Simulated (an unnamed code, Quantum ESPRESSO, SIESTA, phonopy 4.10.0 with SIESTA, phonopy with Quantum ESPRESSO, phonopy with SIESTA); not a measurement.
# CdH2 (Fm-3m): converging finite-displacement phonons, part 2 of 2

Which setting is enough for the force constants of CdH2 (Fm-3m)?

Quantum ESPRESSO 7.5; DFT PBE, plane waves, GBRV ultrasoft pseudopotentials (first level; the others are named where they enter).

So far, highest optical zone-centre mode (no LO-TO term) (cm⁻¹): step 5 (force constants by phonopy, Quantum ESPRESSO PBE (own cell)) 634; step 7 (from forces to phonons, cutoff 600 Ry) 695; step 10 (force constants by phonopy, cutoff 80 Ry) 883; step 13 (force constants by phonopy, cutoff 150 Ry) 717; step 16 (from forces to phonons, cutoff 250 Ry) 713.

The structure was built from a prototype and need not be the compound's stable phase.

## 17. The two compared: Quantum ESPRESSO PBE GBRV ultrasoft 40 (own cell) and SIESTA PBE DZP, grid 250 Ry (continued)

Optical modes, paired by symmetry label. Frequencies side by side, by row:

| q (reciprocal lattice) | mode | Quantum ESPRESSO PBE GBRV ultrasoft 40 (own cell) (cm⁻¹) | SIESTA PBE DZP, grid 250 Ry (cm⁻¹) |
| --- | --- | --- | --- |
| 0 0 0 | 1 | -279.7 | -342.6 |
| 0 0 0 | 2 | -279.7 | -342.6 |
| 0 0 0 | 3 | -279.7 | -342.6 |
| 0 0 0 | 7 | 633.9 | 713.3 |
| 0 0 0 | 8 | 633.9 | 713.3 |
| 0 0 0 | 9 | 633.9 | 713.3 |

The largest difference on the solved modes is 79.4 cm⁻¹, 13 % of the first level's highest frequency, on a mode that goes from 634 to 713 cm⁻¹.

## 18. Displaced cells, cutoff 400 Ry

The input, forces.py:

```python
import os
import numpy as np
from ase.io import read, write
from ase.units import Rydberg
from ase.calculators.siesta import Siesta
from ase.calculators.siesta.parameters import Species
from glob import glob

def calculator(label):
    return Siesta(label='siesta', directory=label, command='mpirun -n 4 siesta < PREFIX.fdf > PREFIX.out', xc='PBE', basis_set='DZP',
                  energy_shift=0.005 * Rydberg, mesh_cutoff=400 * Rydberg, spin='non-polarized', pseudo_path=os.path.abspath('pseudo'), symlink_pseudos=True,
                  species=[Species(symbol=e, basis_set='DZP', pseudopotential=e + '.psml') for e in ['Cd', 'H']],
                  fdf_arguments={'kgrid.MonkhorstPack': ['14 0 0 0.0', '0 14 0 0.0', '0 0 14 0.0'], 'SCF.DM.Tolerance': 1e-6, 'MaxSCFIterations': 200, 'SCF.MustConverge': True,
                                 'ElectronicTemperature': '0.1 eV', 'SCF.Mixer.Weight': 0.2, 'SCF.Mixer.History': 8, 'Diag.ParallelOverK': True})

forces = []
for name in sorted(glob('POSCAR-*')):
    atoms = read(name, format='vasp')
    atoms.calc = calculator(name.replace('POSCAR', 'disp'))
    forces.append(atoms.get_forces())
    print(name, 'energy', round(atoms.get_potential_energy(), 6), 'eV  largest force', round(float(abs(forces[-1]).max()), 5), 'eV/A', flush=True)
np.save('forces.npy', np.array(forces))
```

The input, POSCAR:

```
Cd H 
 1.0000000000000000
    -2.5429700000000004    0.0000000000000000    2.5429700000000008
     0.0000000000000000    2.5429700000000004    2.5429700000000013
    -2.5429700000000004    2.5429700000000000    0.0000000000000000
 Cd  H  
   1   2
Direct
  0.0000000000000000  0.0000000000000000  0.0000000000000000
  0.7499999999999999  0.7500000000000001  0.7500000000000000
  0.2499999999999999  0.2500000000000001  0.2500000000000000
```

The input, displace.py:

```python
import phonopy
from phonopy.interface.calculator import read_crystal_structure, write_supercells_with_displacements

cell, info = read_crystal_structure('POSCAR', interface_mode='vasp')
ph = phonopy.Phonopy(cell, supercell_matrix=[1, 1, 1], primitive_matrix='P')
ph.generate_displacements(distance=0.02)
write_supercells_with_displacements('vasp', ph.supercell, ph.supercells_with_displacements)
ph.save('phonopy_disp.yaml')
print(len(ph.supercells_with_displacements), 'displaced supercells of', len(ph.supercell), 'atoms')
```

Run with:

```
$ python displace.py
$ python forces.py
```

The largest force components lie between 0.011 and 0.016 eV/Å.

## 19. Force constants by phonopy, cutoff 400 Ry

The input, phonons.py:

```python
import numpy as np
import phonopy

ph = phonopy.load('phonopy_disp.yaml', produce_fc=False, is_nac=False)
f = np.load('forces.npy')
ph.forces = f - f.mean(axis=1, keepdims=True)
ph.produce_force_constants()
ph.symmetrize_force_constants()
ph.run_qpoints([[0, 0, 0]])
print('THz', np.round(ph.qpoints.frequencies[0], 3))
ph.set_irreps([0, 0, 0], degeneracy_tolerance=0.05)
ph.show_irreps()
```

Run with:

```
$ python phonons.py
```

The highest optical mode goes from 634 cm⁻¹ in the first run to 685 cm⁻¹ in the same cell.

## 20. Side by side: Quantum ESPRESSO PBE GBRV ultrasoft 40 (own cell) and SIESTA PBE DZP, grid 400 Ry

Numbers from this step:

```
root-mean-square difference : 52.85 cm⁻¹
largest difference          : 54.86 cm⁻¹
```

Optical modes, paired by symmetry label. Frequencies side by side, by row:

| q (reciprocal lattice) | mode | Quantum ESPRESSO PBE GBRV ultrasoft 40 (own cell) (cm⁻¹) | SIESTA PBE DZP, grid 400 Ry (cm⁻¹) |
| --- | --- | --- | --- |
| 0 0 0 | 1 | -279.7 | -334.6 |
| 0 0 0 | 2 | -279.7 | -334.6 |
| 0 0 0 | 3 | -279.7 | -334.6 |
| 0 0 0 | 7 | 633.9 | 684.6 |
| 0 0 0 | 8 | 633.9 | 684.6 |
| 0 0 0 | 9 | 633.9 | 684.6 |

The largest difference on the solved modes is 54.9 cm⁻¹, 8.7 % of the first level's highest frequency, on a mode that goes from 280i to 335i cm⁻¹.

## 21. All levels side by side

Results are set side by side.

Optical modes at the zone centre, no LO-TO term. Levels:

| level | volume (Å³/atom) | highest (cm⁻¹) | median (cm⁻¹) | lowest optical (cm⁻¹) | imaginary modes |
| --- | --- | --- | --- | --- | --- |
| Quantum ESPRESSO PBE GBRV ultrasoft 40 (own cell) | 10.96 | 633.9 | 177.1 | -279.7 | 3 |
| SIESTA PBE DZP, grid 600 Ry | 10.96 | 694.9 | 178 | -338.9 | 3 |
| SIESTA PBE DZP, grid 80 Ry | 10.96 | 883.5 | 174.3 | -534.8 | 3 |
| SIESTA PBE DZP, grid 150 Ry | 10.96 | 717.4 | 203 | -311.4 | 3 |
| SIESTA PBE DZP, grid 250 Ry | 10.96 | 713.3 | 185.3 | -342.6 | 3 |
| SIESTA PBE DZP, grid 400 Ry | 10.96 | 684.6 | 175 | -334.6 | 3 |

The highest mode spans 633.9 to 883.5 cm⁻¹ over the rows.

## 22. What came out

```json
{
 "space group after relaxation": "Fm-3m",
 "highest and lowest optical mode, Quantum ESPRESSO PBE GBRV ultrasoft 40 (own cell)": "634 and -280 cm⁻¹",
 "highest and lowest optical mode, SIESTA PBE DZP, grid 600 Ry": "695 and -339 cm⁻¹",
 "highest and lowest optical mode, SIESTA PBE DZP, grid 80 Ry": "884 and -535 cm⁻¹",
 "highest and lowest optical mode, SIESTA PBE DZP, grid 150 Ry": "717 and -311 cm⁻¹",
 "highest and lowest optical mode, SIESTA PBE DZP, grid 250 Ry": "713 and -343 cm⁻¹",
 "highest and lowest optical mode, SIESTA PBE DZP, grid 400 Ry": "685 and -335 cm⁻¹",
 "highest optical zone-centre mode (no LO-TO term) (first level)": "633.9 cm⁻¹"
}
```

What this shows: No other member holds the modes within 6 cm⁻¹ of grid 600 Ry; the nearest moves one by 10.2 cm⁻¹, so the series doesn't show convergence. Against the plane-wave reference grid 600 Ry misses by 9.5 % of its highest frequency (root mean square), an offset that the series doesn't resolve (program, basis, potentials). With Quantum ESPRESSO PBE the optical modes of CdH2 at the zone centre run from 280i to 634 cm⁻¹, so the structure is a saddle point at this level. Every level has imaginary modes at the zone centre, so this structure is a saddle point. All members share one cell. These are harmonic frequencies at zero temperature: anharmonic shifts and linewidths and thermal expansion are left out. In a metal the frequencies hang on the k mesh and the smearing, most of all near Kohn anomalies. The structure is a hypothetical one, built on a prototype. The electrons are smeared by 0.1 eV in the forces, which acts like an electron temperature; in a metal or semimetal, modes can move by several per cent with it and with the k mesh.

[Host names and launcher messages were left out of these logs when they were recorded.]

[Logs are printed without paths, hosts, clocks, repeated set-up lines and the standing remarks that a program may print on its own settings, such as how far it seeks lower states.]

[Hosts, paths, dates, database ids (printed as entryN), source tags and the programs' standing remarks are cut or masked in the printed files.]
